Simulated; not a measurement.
## Slab bands of Au(111)-(√3×√3)R30°-Sn surface alloy

Aim: the slab bands of Au(111)-(√3×√3)R30°-Sn surface alloy, with their weight on the outer layers.

Program: an electronic-structure code. Level of theory: plane-wave DFT, PBEsol, built-in PAW, in the first sound run; inputs show where later runs differ. Results are calculated unless marked as measured.

Report form: the programs' logs are mostly left out.

### 1. Set-up

The cell holds 15 atoms: 14 Au and 1 Sn. Cell: a = 4.997 Å, b = 4.997 Å, c = 28.022 Å, α = 90.0°, β = 90.0°, γ = 60.0°. Vacuum lies along c.

### 2. Relaxing the slab

The structure is relaxed first, because levels and dipoles at a surface follow the positions of the outer atoms.

File input.yaml:

```yaml
crystal:
  lattice:
    - [4.9969590753, 0.0, 0.0]
    - [2.4984795376, 4.3274935009, 0.0]
    - [0.0, 0.0, 28.0223563932]
  atoms:
    - { symbol: Au, position: [0.0, 0.33333333, 0.3211721339] }
    - { symbol: Au, position: [0.33333333, 0.66666667, 0.3211721339] }
    - { symbol: Au, position: [0.66666667, 0.0, 0.3211721339] }
    - { symbol: Au, position: [0.0, 0.0, 0.4052331981] }
    - { symbol: Au, position: [0.33333333, 0.33333333, 0.4052331981] }
    - { symbol: Au, position: [0.66666667, 0.66666667, 0.4052331981] }
    - { symbol: Au, position: [0.0, 0.66666667, 0.4892942622] }
    - { symbol: Au, position: [0.33333333, 0.0, 0.4892942622] }
    - { symbol: Au, position: [0.66666667, 0.33333333, 0.4892942622] }
    - { symbol: Au, position: [0.0, 0.33333333, 0.5733553263] }
    - { symbol: Au, position: [0.33333333, 0.66666667, 0.5733553263] }
    - { symbol: Au, position: [0.66666667, 0.0, 0.5733553263] }
    - { symbol: Au, position: [0.0, 0.0, 0.6574163905] }
    - { symbol: Au, position: [0.33333333, 0.33333333, 0.6574163905] }
    - { symbol: Sn, position: [0.66666667, 0.66666667, 0.6788278661] }
kpoints:
  mp_grid: { grid: [12, 12, 1] }
hamiltonian:
  xc: pbesol
scf:
  occupations: { method: fermi_dirac, width: 0.1 }
  convergence: { dr2_threshold: 1.0e-08 }
efield:
  axis: 3
  dipole_correction: true
  ramp_position: 0.97
  ramp_width: 0.06
relax:
  f_tol: 0.01
  max_steps: 60
  constraints: [{ sites: [0, 1, 2, 3, 4, 5] }]
output:
  write_potential: true
  write_density: true
  volumetric_format: npy
```

Started as:

```bash
$ dft run input.yaml --threads 4 --pin off --max-ram 12288MiB --backend cpu --events-out ev --progress --plain --runs-dir out
```

It took 5 min on 4 threads of Arm Neoverse V1, shared host; peak memory 2.8 GiB; 20 min of CPU time.

Step by step:

| step | energy less that of the first step (eV) | largest force component (eV/Å) |
| --- | --- | --- |
| 1 | 0.0000 | 0.4197 |
| 2 | -0.0726 | 0.2118 |
| 3 | -0.1045 | 0.0791 |
| 4 | -0.1084 | 0.0163 |
| 5 | -0.1085 | 0.0029 |

Forces are held to the 6 operations that the run works with; a distortion that breaks them can't arise in this run.

The atoms that moved most (Å):

| atom | dx | dy | dz | length |
| --- | --- | --- | --- | --- |
| Sn15 | 0.000 | 0.000 | -0.378 | 0.378 |
| Au14 | 0.000 | 0.000 | 0.086 | 0.086 |
| Au13 | 0.000 | 0.000 | 0.086 | 0.086 |
| Au12 | -0.006 | -0.010 | 0.005 | 0.012 |
| Au10 | -0.006 | 0.010 | 0.005 | 0.012 |
| Au11 | 0.012 | 0.000 | 0.005 | 0.012 |
| Au7 | 0.005 | 0.000 | -0.007 | 0.009 |
| Au8 | -0.003 | 0.005 | -0.007 | 0.009 |

This step gave:

```
energy at zero smearing        : -188047.3530 eV
work function, upper face      : 4.723 eV
work function, lower face      : 5.289 eV
dipole along the normal        : 0.06763 e·Å
step between the vacuum levels : -0.5659 eV
```

The relaxation took 5 steps and lowered the energy by 0.11 eV; the largest force on the free atoms ends at 0.0029 eV/Å.

The work function of the upper face is 4.72 eV.

### 3. Bands and layer weights

Projections on the atoms tell how each level spreads over the atomic layers. In a slab this thin or layered, weight on the outer layers doesn't make a level a surface state.

File input.yaml:

```yaml
crystal:
  lattice:
    - [4.9969590753, 0.0, 0.0]
    - [2.4984795376, 4.3274935009, 0.0]
    - [0.0, 0.0, 28.0223563932]
  atoms:
    - { symbol: Au, position: [1.7e-09, 0.3333333317, 0.3211721339] }
    - { symbol: Au, position: [0.3333333317, 0.6666666667, 0.3211721339] }
    - { symbol: Au, position: [0.6666666667, 1.7e-09, 0.3211721339] }
    - { symbol: Au, position: [0.0, 0.0, 0.4052331981] }
    - { symbol: Au, position: [0.3333333333, 0.3333333333, 0.4052331981] }
    - { symbol: Au, position: [0.6666666667, 0.6666666667, 0.4052331981] }
    - { symbol: Au, position: [0.0010683834, 0.6666666667, 0.4890450683] }
    - { symbol: Au, position: [0.3322649499, 0.0010683834, 0.4890450683] }
    - { symbol: Au, position: [0.6666666667, 0.3322649499, 0.4890450683] }
    - { symbol: Au, position: [-0.0023191543, 0.3356524876, 0.5735211395] }
    - { symbol: Au, position: [0.3356524876, 0.6666666667, 0.5735211395] }
    - { symbol: Au, position: [0.6666666667, -0.0023191543, 0.5735211395] }
    - { symbol: Au, position: [0.0, 0.0, 0.6604941389] }
    - { symbol: Au, position: [0.3333333333, 0.3333333333, 0.6604941389] }
    - { symbol: Sn, position: [0.6666666667, 0.6666666667, 0.6653345511] }
kpoints:
  mp_grid: { grid: [12, 12, 1] }
  band_path:
    path: [[0, 0, 0], [0.5, 0, 0], [0.66666667, 0.33333333, 0], [0, 0, 0]]
    npoints: 24
hamiltonian:
  xc: pbesol
scf:
  occupations: { method: fermi_dirac, width: 0.05 }
  convergence: { dr2_threshold: 1.0e-09 }
efield:
  axis: 3
  dipole_correction: true
  ramp_position: 0.97
  ramp_width: 0.06
output:
  fatbands: true
  dos: { projected: true, e_range: [-8, 5] }
  write_potential: true
  write_density: true
  volumetric_format: npy
  elf: true
```

Elapsed: 7.9 min, on 4 threads; peak memory 5.1 GiB.

This step gave:

| Quantity | Value |
| --- | --- |
| energy at zero smearing | -188047.3499 eV |
| work function, upper face | 4.730 eV |
| work function, lower face | 5.284 eV |
| dipole along the normal | 0.06614 e·Å |
| step between the vacuum levels | -0.5535 eV |

The density of states has structure finer than the step of the table below, so its rows give means over 0.25 eV, whole bins alone (the curve runs from -8 to 2 eV). Peaks (eV: height): -5.390: 46.4, -5.070: 45.4, -4.450: 52.0, -4.160: 46.9, -2.530: 43.6, -2.040: 44.2, -1.940: 49.5.

Density of states against energy, zero at the Fermi level; means over each step:

| energy (eV) | density of states (states/eV a cell) |
| --- | --- |
| -7.75 | 2.33 |
| -7.50 | 2.70 |
| -7.25 | 6.01 |
| -7.00 | 8.13 |
| -6.75 | 13.8 |
| -6.50 | 20.0 |
| -6.25 | 19.6 |
| -6.00 | 20.8 |
| -5.75 | 25.5 |
| -5.50 | 20.2 |
| -5.25 | 22.6 |
| -5.00 | 28.6 |
| -4.75 | 28.2 |
| -4.50 | 40.5 |
| -4.25 | 39.2 |
| -4.00 | 32.3 |
| -3.75 | 27.8 |
| -3.50 | 25.0 |
| -3.25 | 33.3 |
| -3.00 | 27.7 |
| -2.75 | 29.2 |
| -2.50 | 30.1 |
| -2.25 | 27.2 |
| -2.00 | 34.6 |
| -1.75 | 19.2 |
| -1.50 | 6.57 |
| -1.25 | 5.29 |
| -1.00 | 4.72 |
| -0.75 | 5.38 |
| -0.50 | 4.29 |
| -0.25 | 5.49 |
| 0.00 | 5.31 |
| 0.25 | 4.32 |
| 0.50 | 4.88 |
| 0.75 | 4.20 |
| 1.00 | 5.24 |
| 1.25 | 4.15 |
| 1.50 | 5.13 |
| 1.75 | 5.13 |

Projected DOS per atom over height of the atomic layer and energy from the Fermi level. Layers: Au3 Au3 Au3 Au3 SnAu2 from below.

Ten even steps from '0' (0.08 states/eV) to '9' (2.84 states/eV), each cell a mean:
```
00000
00000
00000
00000
00001
00001
00001
10011
78741
87663
95576
74666
85565
97877
68887
56775
35354
57452
26652
13420
00110
00000
```
Columns: height of the atomic layer (Å) from 9 to 18.6; rows upwards: energy from the Fermi level (eV) from -7.96 to 1.95.

Electronic bands along the path, in eV, zero at the Fermi level:

| point | band 138 | band 139 | band 140 | band 141 | band 142 | band 143 | band 144 | band 145 |
| --- | --- | --- | --- | --- | --- | --- | --- | --- |
| Γ | -0.11 | 2.08 | 2.08 | 2.52 | 2.52 | 2.57 | 2.88 | 3.06 |
| halfway | -0.06 | 0.24 | 0.51 | 0.65 | 1.00 | 1.46 | 1.75 | 1.92 |
| M | -1.16 | -0.79 | -0.63 | -0.15 | 0.37 | 0.79 | 1.01 | 1.13 |
| halfway | -1.64 | -1.36 | -0.94 | -0.68 | -0.57 | 0.60 | 1.04 | 1.25 |
| K | -1.88 | -1.85 | -1.85 | -0.65 | -0.29 | -0.29 | 1.18 | 1.63 |
| halfway | -0.41 | -0.08 | -0.07 | 0.51 | 0.64 | 1.29 | 1.74 | 2.00 |
| Γ | -0.11 | 2.08 | 2.08 | 2.52 | 2.52 | 2.57 | 2.88 | 3.06 |

Electrostatic potential energy in the ca plane at fractional y = 0.667, with atoms of Au and Sn within 0.2 Å of it. With pseudopotentials it is smooth inside the atoms' cores, unlike the true potential.

Ten even steps from '0' (-44 eV) to '9' (11 eV), each cell a mean:
```
99999861000589999999998899999999999999999999
87678984224899999999876679999999999999999999
62125898778999999998667767999999999999999999
30002799999999999997589966899999999999999999
20002799999999999997599976899999999999999999
51015899999999878898668767999999999999999999
86568999999997423688866678999999999999999999
99899999999984000379988899999999999999999999
99999999999973000279999999999999999999999999
99999999889984000389999999999999999999999999
99999987546887534799999999999999999999999999
99999972002689888999999999999999999999999999
99999850000589999999999999999999999999999999
```
Columns run along c (16.0 Å, from fractional 0.38 to 0.95 of the cell; values clipped at the 3rd and 97th percentile), rows up along a (5.0 Å). Atoms in or near the plane, at fractional coordinates: Au at (0.41, 0.67), Au at (0.49, 0.00), Au at (0.57, 0.34), Sn at (0.67, 0.67).

ELF in the ca plane at fractional y = 0.667, with atoms of Au and Sn within 0.2 Å of it. It is the smooth field of the valence electrons, not physical close to the nuclei.

Ten even steps from '0' (0.00) to '9' (0.73), each cell a mean:
```
22222247887532222211234443210000000000000000
34443235665322222222334445421000000000000000
56765323343222223333332245652000000000000000
68986322222112223333310035663100000000000000
68986322222112223333310035663100000000000000
57775322222222333333321245652000000000000000
34543222222234666433334445531000000000000000
22322112222236788643334444310000000000000000
22221112222236898642233332110000000000000000
22222122333235787632233322110000000000000000
22222234554323565422233322110000000000000000
22222246776432333221233322110000000000000000
12222357997532222211233332110000000000000000
```
Columns run along c (16.0 Å, from fractional 0.38 to 0.95 of the cell), rows up along a (5.0 Å). Atoms in or near the plane, at fractional coordinates: Au at (0.41, 0.67), Au at (0.49, 0.00), Au at (0.57, 0.34), Sn at (0.67, 0.67).

Valence density in the ca plane at fractional y = 0.667, with atoms of Au and Sn within 0.2 Å of it. It is the smooth field of the valence electrons, not physical close to the nuclei.

Ten steps, logarithmic in the rise over the least value, from '0' (0 e/Å³) to '9' (13 e/Å³), each cell a mean:
```
12222247998422222111112211000000000000000000
24443235775322222111233321000000000000000000
47875323333211222212357642100000000000000000
68997322221111122112479863100000000000000000
69997321221111122112589963100000000000000000
57875322222112333222367742100000000000000000
34543212222124676422234321000000000000000000
22221111222236898632122211000000000000000000
11211111121236999742122110000000000000000000
12221112222235898632122210000000000000000000
12221124554223565321222211000000000000000000
12222247887422232211122211000000000000000000
11221258998521121111112110000000000000000000
```
Columns run along c (16.0 Å, from fractional 0.38 to 0.95 of the cell), rows up along a (5.0 Å). Atoms in or near the plane, at fractional coordinates: Au at (0.41, 0.67), Au at (0.49, 0.00), Au at (0.57, 0.34), Sn at (0.67, 0.67).

The work function of the upper face is 4.73 eV.

### 4. With spin-orbit coupling

This step: plane-wave DFT, PBE, fully relativistic PAW with spin-orbit coupling.

Heavy atoms split their bands by spin-orbit coupling, so the bands are run again with fully relativistic files.

input.yaml, as its differences from that of step 3:

```diff
@@ -21,12 +21,11 @@
     - { symbol: Sn, position: [0.6666666667, 0.6666666667, 0.6653345511] }
-kpoints:
-  mp_grid: { grid: [12, 12, 1] }
-  band_path:
-    path: [[0, 0, 0], [0.5, 0, 0], [0.66666667, 0.33333333, 0], [0, 0, 0]]
-    npoints: 24
 hamiltonian:
-  xc: pbesol
+  xc: pbe
+  pseudopotentials: { kind: paw_fr }
+magnetization:
+  noncollinear: true
+  spin_orbit: true
 scf:
   occupations: { method: fermi_dirac, width: 0.05 }
-  convergence: { dr2_threshold: 1.0e-09 }
+  convergence: { dr2_threshold: 1.0e-08 }
 efield:
@@ -38,3 +37,2 @@
   fatbands: true
-  dos: { projected: true, e_range: [-8, 5] }
   write_potential: true
@@ -42,2 +40,6 @@
   volumetric_format: npy
-  elf: true
+kpoints:
+  mp_grid: { grid: [12, 12, 1] }
+  band_path:
+    path: [[0, 0, 0], [0.5, 0, 0], [0.66666667, 0.33333333, 0], [0, 0, 0]]
+    npoints: 14
```

Run time: 53 min. Hardware: 4 threads; peak memory 11 GiB.

Numbers from this step:

* energy at zero smearing: -190640.1874 eV
* work function, upper face: 4.617 eV
* work function, lower face: 5.168 eV
* dipole along the normal: 0.06588 e·Å
* step between the vacuum levels: -0.5512 eV

The electronic bands at the labelled points (eV, zero at the Fermi level):

| point | band 279 | band 280 | band 281 | band 282 | band 283 | band 284 | band 285 | band 286 |
| --- | --- | --- | --- | --- | --- | --- | --- | --- |
| Γ | 2.05 | 2.05 | 2.42 | 2.42 | 2.56 | 2.56 | 2.56 | 2.56 |
| halfway | 0.48 | 0.54 | 0.62 | 0.67 | 0.87 | 1.01 | 1.40 | 1.41 |
| M | -0.58 | -0.58 | -0.19 | -0.19 | 0.32 | 0.32 | 0.78 | 0.78 |
| halfway | -0.88 | -0.85 | -0.65 | -0.64 | -0.54 | -0.51 | 0.52 | 0.56 |
| K | -1.60 | -1.60 | -0.62 | -0.62 | -0.34 | -0.25 | -0.25 | -0.24 |
| halfway | -0.04 | -0.03 | 0.48 | 0.51 | 0.62 | 0.62 | 1.16 | 1.30 |
| Γ | 2.05 | 2.05 | 2.42 | 2.42 | 2.56 | 2.56 | 2.56 | 2.56 |

The work function of the upper face is 4.62 eV.

### 5. Close to the zone centre

A Rashba splitting shows at small k, so a short path out of the zone centre is sampled finely.

input.yaml, as its differences from that of step 4:

```diff
@@ -42,4 +42,2 @@
   mp_grid: { grid: [12, 12, 1] }
-  band_path:
-    path: [[0, 0, 0], [0.5, 0, 0], [0.66666667, 0.33333333, 0], [0, 0, 0]]
-    npoints: 14
+  band_path: { path: [[0, 0, 0], [0.2066, 0, 0]], npoints: 30 }
```

It took 42 min on 4 threads; peak memory 11 GiB; 2.8 h of CPU time.

The electronic bands at the labelled points (eV, zero at the Fermi level):

| point | band 273 | band 274 | band 275 | band 276 | band 277 | band 278 | band 279 | band 280 |
| --- | --- | --- | --- | --- | --- | --- | --- | --- |
| Γ | -0.48 | -0.48 | -0.10 | -0.10 | 2.00 | 2.00 | 2.05 | 2.05 |
| halfway | -0.22 | -0.20 | -0.11 | -0.05 | 1.04 | 1.13 | 1.43 | 1.48 |
| end | -0.75 | -0.59 | 0.41 | 0.41 | 0.49 | 0.52 | 0.57 | 0.62 |

The levels on this short path go into the next step.

### 6. Spin splitting

This step: plane-wave DFT, PBE, fully relativistic PAW with spin-orbit coupling; spin splitting near the zone centre.

Levels that meet at the zone centre are followed outwards; a split that grows in proportion to k gives the Rashba parameter as ΔE/2k.

This step gave:

| Quantity | Value |
| --- | --- |
| largest split over 2k that stays linear in k | 0.7051 eV Å |

Groups of levels that meet at the zone centre and whose split, tested at two k, grows in proportion to k or stays under 1 meV; groups that fail this test are left out. Spin splitting, by row:

| level at the first point (eV from the Fermi level) | states | split at k = 0.030 1/A (eV) | split over 2k (eV Å) |
| --- | --- | --- | --- |
| -0.4805 | 2 | 0.0423 | 0.7051 |
| -0.0977 | 2 | 0.008 | 0.1333 |
| 1.996 | 2 | 0.0276 | 0.46 |
| 2.052 | 2 | 0.0181 | 0.3017 |

### 7. A changed input

This step: plane-wave DFT, PBEsol, built-in PAW.

An input spoilt on purpose, to show how the run answers: it repeats the earlier run with efield.amplitude to 0 and efield.dipole_correction from true to false, and scf.max_iter set to 75; its output block differs too.

input.yaml, as its differences from that of step 5:

```diff
@@ -21,18 +21,22 @@
     - { symbol: Sn, position: [0.6666666667, 0.6666666667, 0.6653345511] }
+kpoints:
+  mp_grid: { grid: [12, 12, 1] }
+  band_path:
+    path: [[0, 0, 0], [0.5, 0, 0], [0.66666667, 0.33333333, 0], [0, 0, 0]]
+    npoints: 24
 hamiltonian:
-  xc: pbe
-  pseudopotentials: { kind: paw_fr }
-magnetization:
-  noncollinear: true
-  spin_orbit: true
+  xc: pbesol
 scf:
   occupations: { method: fermi_dirac, width: 0.05 }
-  convergence: { dr2_threshold: 1.0e-08 }
+  convergence: { dr2_threshold: 1.0e-09 }
+  max_iter: 75
 efield:
   axis: 3
-  dipole_correction: true
+  dipole_correction: false
   ramp_position: 0.97
   ramp_width: 0.06
+  amplitude: 0
 output:
   fatbands: true
+  dos: { projected: true, e_range: [-8, 5] }
   write_potential: true
@@ -40,4 +44 @@
   volumetric_format: npy
-kpoints:
-  mp_grid: { grid: [12, 12, 1] }
-  band_path: { path: [[0, 0, 0], [0.2066, 0, 0]], npoints: 30 }
```

Elapsed: 0.02 s, on 4 threads; peak memory 0.031 GiB.

The program refused the input before any cycle.

The program's message: “Error: invalid value for `efield.amplitude`: is zero with dipole_correction: false — the section would apply nothing; set a non-zero amplitude, enable dipole_correction, or remove the block”

The fault put into the input: a field block that applies nothing.

### 8. Results

| Item | Value |
| --- | --- |
| work function, upper face | 4.73 eV |
| work function, lower face | 5.28 eV |
| largest split over 2k that stays linear in k | 0.705 eV Å |

What this shows: No level at the symmetry points, from 3 eV under the Fermi level to 2.0 eV over it, passes the bound for weight on the outer layers. The strongest linear splitting near the zone centre, 0.71 eV·Å, belongs to the levels at -0.48 eV. The in-plane lattice is held at a typed value, so part of the relaxation answers the strain against the functional's own lattice constant. Image-potential states are missing at this level, since the potential falls off too fast in the vacuum.

[Logs are printed without paths, hosts, clocks, repeated set-up lines and the standing remarks that a program may print on its own settings, such as how far it seeks lower states.]

[Hosts, paths, dates, database ids (printed as entryN), source tags and the programs' standing remarks are cut or masked in the printed files.]

[Maps of the electrostatic potential energy from the program leave out the sawtooth potential of an applied field or a dipole correction, so their vacuum need not be flat; planar profiles and work functions include it.]
